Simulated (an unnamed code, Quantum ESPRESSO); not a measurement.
## CaO [001], rock salt: uniaxial strain and lateral response

The c axis is held at a set length while the cell relaxes sideways. How do the lateral strain and the stress follow? The strained cell has c along the load; unstrained it is a = 3.3704 Å, b = 3.3704 Å, c = 4.7665 Å, α = 90.00°, β = 90.00°, γ = 90.00°, with 4 atoms.

Calculated with Quantum ESPRESSO 7.5, PBEsol, GBRV 1.5 ultrasoft potentials, cutoff 680 eV, Fermi–Dirac smearing 0.02 eV, k-mesh 8×8×6, no spin polarisation, no spin-orbit coupling.

Relaxed positions at 0 %:

```csv
atom,x,y,z
Ca,0.0000,0.0000,0.0000
Ca,0.5000,0.5000,0.5000
O,0.0000,0.0000,0.5000
O,0.5000,0.5000,0.0000
```

```csv
ε_c (%),a (Å),c (Å),ε_a (%),"σ (GPa, tension positive)"
−3,3.3928,4.6235,0.663,−7.44
−2,3.3850,4.6712,0.431,−4.65
−1,3.3775,4.7188,0.211,−2.18
0,3.3704,4.7665,0.000,0.00
2,3.3573,4.8618,−0.389,3.63
3,3.3511,4.9095,−0.572,5.11
```

**Question.** Fit both responses and give the free strain and the stress at +1 %, a row left out above.

Least squares with y = y0 + y1 ε + y2 ε² (ε in %) gives ε_a = 0.000 + (−0.2056) ε + (0.0050) ε² and σ = 0.02 + (2.084) ε + (−0.131) ε² GPa. The linear terms put the ratio of free to applied strain at −0.206 and the Young modulus at 208 GPa.

At +1 % the free strain comes out as −0.200 %. The run itself gives −0.199 %, so the estimate misses by 0.001 %, a rounding's worth.

The stress comes out as 1.97 GPa. The run itself gives 1.93 GPa, so the estimate misses by 0.04 GPa; the fitted rows themselves lie up to 0.03 GPa off the law.

Along a cube axis ν = C12/(C11 + C12) and Y = (C11 − C12)(C11 + 2C12)/(C11 + C12), so C11 = Y(1 − ν)/[(1 + ν)(1 − 2ν)] = 233 GPa and C12 = 60 GPa.

The negative ε² term means that the crystal stiffens in compression and softens in tension.

The same fit over all rows at other levels or in other programs gives the strain ratio = −0.207 with PBEsol (unnamed code).

Measured cost of this study's runs, whether or not they are used above (PBEsol, CaO), on shared hosts:

| program | run | atoms | k-mesh | cutoff | hardware | runs | wall time |
| --- | --- | --- | --- | --- | --- | --- | --- |
| unnamed code | cell relaxation | 2 | 10×10×10 | 600 eV | 4 threads of Intel Xeon Platinum 8175M at 2.50GHz (Skylake/Cascade Lake) | 1 | 6.8 s |
| unnamed code | cell relaxation and bands | 4 | 8×8×6 | 600 eV | 4 threads of Intel Xeon Platinum 8175M at 2.50GHz (Skylake/Cascade Lake) | 7 | 6.3 to 12 s each |

[Logs are printed without paths, hosts, clocks, repeated set-up lines and the standing remarks that a program may print on its own settings, such as how far it seeks lower states.]
